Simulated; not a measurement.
# SiC (honeycomb monolayer): band edges against the vacuum level

Wanted: ionisation potential and electron affinity of SiC (honeycomb monolayer) from density functionals and G0W0.

Calculated with an electronic-structure code; density functionals and G0W0, plane waves, PAW, Coulomb interaction cut off across the vacuum.

### Step 1. Set-up

The cell holds 2 atoms: 1 Si and 1 C. Its edges and angles: a = 3.097 Å, b = 3.097 Å, c = 23.200 Å, α = 90.0°, β = 90.0°, γ = 120.0°. Vacuum lies along c.

Structure file:

```cif
data_structure
_symmetry_space_group_name_H-M 'P 1'
_symmetry_Int_Tables_number 1
_cell_length_a 3.0966
_cell_length_b 3.0966
_cell_length_c 23.2000
_cell_angle_alpha 90.000
_cell_angle_beta 90.000
_cell_angle_gamma 120.000
_cell_volume 192.66
loop_
_atom_site_label
_atom_site_type_symbol
_atom_site_fract_x
_atom_site_fract_y
_atom_site_fract_z
_atom_site_occupancy
Si1 Si 0.33333 0.66667 0.50000 1
C2 C 0.66667 0.33333 0.50000 1
```

The structure was relaxed with PBE. The runs that relaxed it are not among those shown. The default PAW set here is soft_2. Its files were made with PBE. The Coulomb interaction is cut off across the vacuum.

### Step 2. PBE, 9×9×1 mesh

The cheap functional maps the bands first; the places of the edges decide which points the dearer methods must see.

This step: DFT, PBE, plane waves, PAW.

The input, input.yaml:

```yaml
crystal:
  lattice:
    - [3.0965798456, 0.0, 0.0]
    - [-1.5482899228, 2.6817168112, 0.0]
    - [0.0, 0.0, 23.2]
  atoms:
    - { symbol: Si, position: [0.3333333333, 0.6666666667, 0.4999996192] }
    - { symbol: C, position: [0.6666666667, 0.3333333333, 0.5000003808] }
  periodic: [true, true, false]
kpoints:
  mp_grid: { grid: [9, 9, 1] }
  band_path:
    path:
      - [0, 0, 0]
      - [0.5, 0, 0]
      - [0.3333333333333, 0.3333333333333, 0]
      - [0, 0, 0]
    npoints: 10
hamiltonian:
  xc: pbe
scf:
  occupations: { method: fermi_dirac, width: 0.02 }
  n_extra_bands: 4
output:
  eigenvalues: true
  write_density: true
  write_potential: true
  elf: true
  volumetric_format: npy
```

Command:

```console
$ dft run input.yaml --threads 3 --pin off --max-ram 64512MiB --backend cuda --events-out ev --progress --plain --runs-dir out --devices 1 --max-vram 24GiB  # rebuilt from the run's record
```

Numbers of over 12 decimals in the logs are rounded to 6 here.

The program printed:

```text
Warning: the atoms were moved onto the symmetric positions of the space group found under crystal.symmetry.tolerance 1.0e-5 (fractional; no operation is sought that the atoms, as they stand in a round, miss by more than twice it, and no atom is moved by as much as it), and the run uses the moved positions. Before a round's move an operation carried an atom to 1.77e-5 Å from where it should land, the largest such dist [...]
scf.n_extra_bands = 4 over 4 filled bands (N_el = 8.0): the run solves 8 bands
GPUs: using 1 of 1 available (devices: 1).
Engine: dft, x86_64-unknown-linux-gnu
Pseudopotentials: kind: paw
Pseudopotential: Si, paw, valence charge 4, recommended cutoff 420 eV (normal), Si.paw
Pseudopotential: C, paw, valence charge 4, recommended cutoff 420 eV (normal), C.paw
Functional definition: PBE
  parameter kappa = 0.804
  parameter beta = 0.066725
  exchange = pbe_x(kappa = kappa, mu = beta*pi^2/3)
  correlation = pbe_c(beta = beta)
device memory: the entry about to start is reckoned to put 1.9 GiB on a device that reports 66.2 GiB free (of which the cap on the GPU budget leaves the run 24.0 GiB)
GPU FFT provider: cuFFT
GPU libraries: cuBLAS 13.8.2, cuFFT 12.4.0, cuSOLVER 12.3.4
Crystal: 2 atoms, lattice volume = 192.656 Å³
Basis set: ecut = 420 eV, 3737 PW (Γ)
Bands: 8, of which v1, the nominal top of the filled ones, is band 4 counted from 1 (3 counted from 0)
Symmetry: 12 space group operations
Space group: P-6m2 (ITA 187), of the structure as read, at distance tolerance 5.8e-5 Å
k-points: 12 of 81 (time reversal used)
Non-local potential: Si, projectors of the file, l = 0: 2, l = 1: 2, l = 2: 2
Non-local potential: C, projectors of the file, l = 0: 2, l = 1: 2, l = 2: 1
PAW form: soft (Blöchl's): semilocal exchange-correlation on the pseudo side does not see the compensation charge
PAW one-centre angular grid: Si, 110 points (default); XC on 64 Gauss nodes
PAW one-centre angular grid: C, 110 points (default); XC on 64 Gauss nodes
Initial density: superposition of atomic densities (neutral atoms: chi_scale 0, normalization atom), corrected by the library's trained network
Initial wavefunctions: pseudopotential atomic-orbital guess
GPU buffer pool allocated for 92160 grid points (all kernels)
GPU transforms: local potential and band sums: pruned to the plane-wave sphere, on 24×24×160
Functional: x = pbe(κ = 0.804, μ = 0.219515), c = pbe(β = 0.066725)
SCF iter   1: F=—  HF=-886.151596 eV  |F-HF|=—  |Δ(HF+E_count)|=         —  Δρ=1.12e-3  dr2=2.45e-3  ethr=1.77e-3  ⟨swp⟩=10.4  Hψ=1206  notcnv=0
preconditioner: auto → none  [insulator: Δε(μ)=2.550 eV  Ē_g=11.377 eV  σ=0.020 eV  W_gap=1.00  n_scr=10 (ndim 8)  ℏωp=7.6 eV  f_vac=0.786  D(μ)=0.00/eV (n_scr^D=0)  ε∞_Penn≈1.4]
SCF iter   2: F=—  HF=-886.152609 eV  |F-HF|=—  |Δ(HF+E_count)|=   1.01e-3  Δρ=5.22e-4  dr2=5.92e-4  ethr=3.06e-5  ⟨swp⟩=4.2  Hψ=359  notcnv=0
SCF iter   3: F=—  HF=-886.153095 eV  |F-HF|=—  |Δ(HF+E_count)|=   4.86e-4  Δρ=3.86e-4  dr2=3.29e-4  ethr=7.39e-6  ⟨swp⟩=3.2  Hψ=217  notcnv=0
SCF iter   4: F=—  HF=-886.153065 eV  |F-HF|=—  |Δ(HF+E_count)|=   2.93e-5  Δρ=7.81e-5  dr2=8.93e-6  ethr=4.12e-6  ⟨swp⟩=3.6  Hψ=213  notcnv=0
SCF iter   5: F=—  HF=-886.153089 eV  |F-HF|=—  |Δ(HF+E_count)|=   2.34e-5  Δρ=1.79e-5  dr2=5.22e-7  ethr=1.12e-7  ⟨swp⟩=3.1  Hψ=213  notcnv=0
SCF iter   6: F=-886.153090 eV  HF=-886.153090 eV  |F-HF|=3.77e-9  |Δ(HF+E_count)|=   1.36e-6  Δρ=3.06e-6  dr2=2.12e-8  ethr=1.25e-9  ⟨swp⟩=9.5  Hψ=581  notcnv=0
SCF 1 converged in 6 iterations: F = -886.153090 eV  dr2 = 2.12e-8
[...]
device memory: the entry about to start is reckoned to put 0.8 GiB on a device that reports 65.1 GiB free (of which the cap on the GPU budget leaves the run 24.0 GiB)
NSCF: frozen V_eff on 31 k-points, pencils in batches of 32, up to order 40
WARN: The output density's exchange-correlation potential varies sharply where the density is thin. Do not read a vacuum level from v_tot or v_xc, or from such a field of the output density. On a cell that repeats whose density bears no net charge and no dipole along the vacuum's axis use v_es (v_loc + v_h of the components); under efield.dipole_correction with no amplitude use v_es + v_field, which holds any externa [...]
SCF converged after 6 iterations
Free energy (F): -886.153090 eV
Harris-Foulkes:  -886.153090 eV  (|F-HF|=3.77e-9)
Internal energy: -886.153090 eV  (E = F + TS)
E sigma→0 (E₀):  -886.153090 eV
Fermi energy:    -3.755550 eV
--- Per-component energies (eV) ---
  E_band       = -85.101998
  E_kinetic    = 131.427323
  E_local      = -3743.793777  (includes V_loc(G=0)·N_el)
  E_nonlocal   = 52.682434
  E_hartree    = 1795.050807
  E_xc         = -103.406448
  E_vxc        = -106.393882  (∫ρ·V_xc dr)
  E_paw        = -612.032325  (= ΣΔE_a)
  E_vpaw       = -9.123425  (= ΣTr[D̂ρ^β])
  E_aug_tail   = 0.000014  (compensation charges beyond the density's cutoff)
  E_ewald      = 1593.918881
  E_smearing   = -0.000000  (= −TS)
  E_closure    = -0.000000  (closes the sum)
  Σ components = -886.153090   (vs F -886.153090, Δ=0.00e0)
--- Band table (eV; the first three rows and the last of 12) ---
  k-point 0: bands = ["-18.7160", "-8.7910", "-6.3637", "-6.3637", "-1.9670 (-1.9670°)", "-0.3157 (-0.3272°)", "0.2540", "0.8108"]
  k-point 1: bands = ["-18.5135", "-8.5787", "-7.2129", "-6.5959", "-1.6481 (-1.6481°)", "-0.0859 (-0.0956°)", "0.5250", "1.0393"]
  k-point 2: bands = ["-17.9191", "-9.0393", "-7.9556", "-7.1018", "-1.0160", "0.4359 (0.4336°)", "0.6945", "1.4551"]
  k-point 11: bands = ["-15.1768", "-12.2980", "-10.6829", "-5.0305", "-2.4718", "1.8836", "2.1920", "3.7739"]
  ° read free of the cell's end (the report's vacuum.weakly_bound_levels)
```

Wall time 3.4 s (1 × NVIDIA H100 80GB HBM3 (shared by 3 runs) with 3 threads of AMD EPYC 7R13 (Zen 3), shared host); peak memory 0.95 GiB.

Numbers from this step:

```yaml
filled_bands: 4
gap: 2.544 eV
valence_top_at: K
conduction_bottom_at: M
least_direct_gap: 2.559 eV
cell_height: 23.20 Å
thickness_between_outer_atoms: 0 Å
ionisation_potential_top_face: 5.030 eV
electron_affinity_top_face: 2.486 eV
```

The gap is indirect, with the least direct gap 0.014 eV higher.

Planar mean of the electrostatic potential energy against height above the sheet's middle:

height above the sheet's middle (Å), planar mean of the electrostatic potential energy (eV) and a bar from the least value:
```
     -3.5        0.0 ##############################
     -3.0        0.0 ##############################
     -2.5        0.0 ##############################
     -2.0       -0.2 ##############################
     -1.5       -0.8 #############################
     -1.0       -3.5 ##########################
     -0.5      -14.3 #############
      0.0      -25.8 
      0.5      -14.3 #############
      1.0       -3.5 ##########################
      1.5       -0.8 #############################
      2.0       -0.2 ##############################
      2.5        0.0 ##############################
      3.0        0.0 ##############################
      3.5        0.0 ##############################
```

### Step 3. HSE06, 9×9×1 mesh

The screened hybrid is the usual rung above semilocal functionals: a quarter of exact exchange, cut off beyond a few ångström.

This step: DFT, HSE06, plane waves, PAW.

The input, input.yaml:

```yaml
crystal:
  lattice:
    - [3.0965798456, 0.0, 0.0]
    - [-1.5482899228, 2.6817168112, 0.0]
    - [0.0, 0.0, 23.2]
  atoms:
    - { symbol: Si, position: [0.3333333333, 0.6666666667, 0.4999996192] }
    - { symbol: C, position: [0.6666666667, 0.3333333333, 0.5000003808] }
  periodic: [true, true, false]
kpoints:
  mp_grid: { grid: [9, 9, 1] }
  band_path:
    path: [[0.0, 0.0, 0.0], [0.5, 0.0, 0.0], [0.3333333333, 0.3333333333, 0.0]]
    npoints: 1
hamiltonian:
  xc: hse06
scf:
  occupations: { method: fixed }
  n_extra_bands: 4
  convergence: { dr2_threshold: 1.0e-10 }
output:
  eigenvalues: true
```

The program printed:

```text
[...]
GPUs: using 1 of 1 available (devices: 1).
[...]
davidson cushion auto → on  (no smearing: the cushion is to keep the highest requested band from converging to the state above it; pin scf.eigensolver.cushion to override)
[...]
GPU FFT provider: cuFFT
GPU libraries: cuBLAS 13.8.2, cuFFT 12.4.0, cuSOLVER 12.3.4
Crystal: 2 atoms, lattice volume = 192.656 Å³
Basis set: ecut = 420 eV, 3737 PW (Γ)
Bands: 8, of which v1, the nominal top of the filled ones, is band 4 counted from 1 (3 counted from 0)
Symmetry: 12 space group operations
[...]
k-points: 12 of 81 (time reversal used)
[...]
GPU buffer pool allocated for 92160 grid points (all kernels)
[...]
SCF iter   1: F=—  HF=-886.146040 eV  |F-HF|=—  |Δ(HF+E_count)|=         —  Δρ=1.04e-3  dr2=2.28e-3  ethr=1.77e-3  ⟨swp⟩=14.2  Hψ=745  notcnv=1
[...]
SCF iter   5: F=-886.650841 eV  HF=-886.650841 eV  |F-HF|=5.23e-12  |Δ(HF+E_count)|=  5.57e-11  Δρ=1.51e-7  dr2=4.15e-11  ethr=3.06e-12  ⟨swp⟩=5.2  Hψ=360  notcnv=0  defer=16
SCF 3 converged in 5 iterations: F = -886.650841 eV  dr2 = 4.15e-11
hybrid outer 2: dexx = +1.449e-7 eV, tail = 7.15e-10 eV, Δε = 2.00e-3 eV (about 3.13e-5 eV left of the loop's levels)
[...]
NSCF: frozen V_eff on 3 k-points
hybrid SCF converged: 2 outer / 11 inner (+2 warm-up), last move |dexx| = 1.45e-7 eV, tail = 7.15e-10 eV
Stability not checked: this state was not tested for a lower state beside it, because the functional holds exact exchange (a hybrid, or Hartree-Fock), whose exchange loop this test does not read (fock_operator; see scf.lower_state_search)
Free energy (F): -886.650841 eV
Frozen-core exchange: fock
[...]
Internal energy: -886.650841 eV  (E = F + TS)
E sigma→0 (E₀):  -886.650841 eV
Fermi energy:    -5.491366 eV
[...]
--- Band table (eV; the first three rows and the last of 12) ---
[...]
the weakly bound empty levels are not read free of the cell's end (exact_exchange)
```

It took 8.7 s on 1 × NVIDIA H100 80GB HBM3 (shared by 3 runs) with 3 threads; peak memory 1.4 GiB.

This step gave:

| Property | Result |
| --- | --- |
| gap | 3.340 eV |
| valence top at | K |
| conduction bottom at | M |
| least direct gap | 3.400 eV |
| cell height | 23.20 Å |
| thickness between outer atoms | 0 Å |
| ionisation potential (top face) | 5.491 eV |
| electron affinity (top face) | 2.152 eV |
| exact-exchange fraction | 0.25 |

The gap stands +0.80 eV against PBE.

### Step 4. PBE0, 9×9×1 mesh

PBE0 keeps its quarter of exact exchange at all distances, which suits crystals with ε∞ near 4 best.

This step: DFT, PBE0, plane waves, PAW.

input.yaml: that of step 3 with these lines changed.

```diff
@@ -15,3 +15,3 @@
 hamiltonian:
-  xc: hse06
+  xc: pbe0
 scf:
@@ -19,4 +19,7 @@
   n_extra_bands: 4
-  convergence: { dr2_threshold: 1.0e-10 }
 output:
   eigenvalues: true
+  write_density: true
+  write_potential: true
+  elf: true
+  volumetric_format: npy
```

The program printed:

```text
[...]
GPUs: using 1 of 1 available (devices: 1).
[...]
GPU FFT provider: cuFFT
GPU libraries: cuBLAS 13.8.2, cuFFT 12.4.0, cuSOLVER 12.3.4
Crystal: 2 atoms, lattice volume = 192.656 Å³
Basis set: ecut = 420 eV, 3737 PW (Γ)
Bands: 8, of which v1, the nominal top of the filled ones, is band 4 counted from 1 (3 counted from 0)
Symmetry: 12 space group operations
[...]
k-points: 12 of 81 (time reversal used)
[...]
SCF 3 converged in 3 iterations: F = -886.876756 eV  dr2 = 7.72e-8
[...]
Free energy (F): -886.876756 eV
Frozen-core exchange: fock
[...]
Internal energy: -886.876756 eV  (E = F + TS)
E sigma→0 (E₀):  -886.876756 eV
Fermi energy:    -5.842173 eV
[...]
--- Band table (eV; the first three rows and the last of 12) ---
[...]
the weakly bound empty levels are not read free of the cell's end (exact_exchange)
```

Wall time 8.3 s (1 × NVIDIA H100 80GB HBM3 (shared by 3 runs) with 3 threads); peak memory 1.4 GiB.

This step gave:

* gap: 4.039 eV
* valence top at: K
* conduction bottom at: M
* least direct gap: 4.097 eV
* ionisation potential (top face): 5.842 eV
* electron affinity (top face): 1.804 eV

The gap stands +1.49 eV against PBE.

### Step 5. G0W0@PBE, 86 bands, 9×9×1 mesh

G0W0 replaces the xc potential by the self-energy, built once from these orbitals. Only a window of levels is corrected, while the sums run over the empty bands that the input names.

This step: G0W0 on PBE, plane waves, PAW.

The input, input.yaml:

```yaml
crystal:
  lattice:
    - [3.0965798456, 0.0, 0.0]
    - [-1.5482899228, 2.6817168112, 0.0]
    - [0.0, 0.0, 23.2]
  atoms:
    - { symbol: Si, position: [0.3333333333, 0.6666666667, 0.4999996192] }
    - { symbol: C, position: [0.6666666667, 0.3333333333, 0.5000003808] }
  periodic: [true, true, false]
kpoints:
  mp_grid: { grid: [9, 9, 1] }
hamiltonian:
  xc: pbe
scf:
  occupations: { method: fixed }
gw:
  n_empty_bands: 82
  ecut_chi: 33.0
  qp_bands: [v2, c2]
  qp_kpoints: band_edges
  screening: { model: contour_deformation }
```

The program printed:

```text
[...]
GPUs: using 1 of 1 available (devices: 1).
[...]
GPU FFT provider: cuFFT
GPU libraries: cuBLAS 13.8.2, cuFFT 12.4.0, cuSOLVER 12.3.4
Crystal: 2 atoms, lattice volume = 192.656 Å³
Basis set: ecut = 420 eV, 3737 PW (Γ)
Bands: 8, of which v1, the nominal top of the filled ones, is band 4 counted from 1 (3 counted from 0)
Symmetry: 12 space group operations
[...]
1     6     -0.0850    -0.8799    -1.2621    -2.4174  0.8815     0.1918     0.1904  root
[...]
11     3    -10.6828   -18.5859     4.1764   -13.8838  0.6657   -11.2255   -11.2084  root
    11     4     -5.0304   -15.3490     1.7487   -13.3595  0.7496    -5.2725    -5.2712  root
    11     5     -2.4717    -6.6302    -3.0917   -10.7401  0.7632    -1.4228    -1.4535  root
    11     6      1.8837    -3.1345    -3.4672    -7.4327  0.7984     2.7323     2.7147  root
[key lines of the parts left out:]
SCF converged after 6 iterations
Free energy (F): -886.153090 eV
Fermi energy:    -5.030383 eV
```

Run time: 13 s. Hardware: 1 × NVIDIA H100 80GB HBM3 (shared by 3 runs) with 3 threads; peak memory 1.1 GiB; 20 s of CPU time.

Numbers from this step:

```
bands summed                                 : 86
plane waves in the screening matrix          : 99
G0W0 gap on the mesh                         : 3.818 eV
k of the valence top                         : 0.3333, 0.3333, 0
k of the conduction bottom                   : 0.3333, 0.3333, 0
starting gap on the mesh                     : 2.559 eV
least direct G0W0 gap on the computed points : 3.818 eV
```

The gap on the mesh goes from 2.56 eV to 3.82 eV, a correction of +1.26 eV. Between the two edge states, bare exchange in place of the xc potential would open the gap by 6.10 eV, and correlation takes back 4.84 eV.

(Part 1 of 2 ends here.)

[Paths, hosts, dates, memory and timing lines, banners, echoed tables and standing remarks are left out of the program output.]

[Logs are printed without paths, hosts, clocks, repeated set-up lines and the standing remarks that a program may print on its own settings, such as how far it seeks lower states.]

[Runs of the session that timed out or met a known fault of the program may be left out.]

[Cells called generated may have been cut or substituted from an entry of the Crystallography Open Database or the Materials Project.]

[Hosts, paths, dates, database ids (printed as entryN), source tags and the programs' standing remarks are cut or masked in the printed files.]
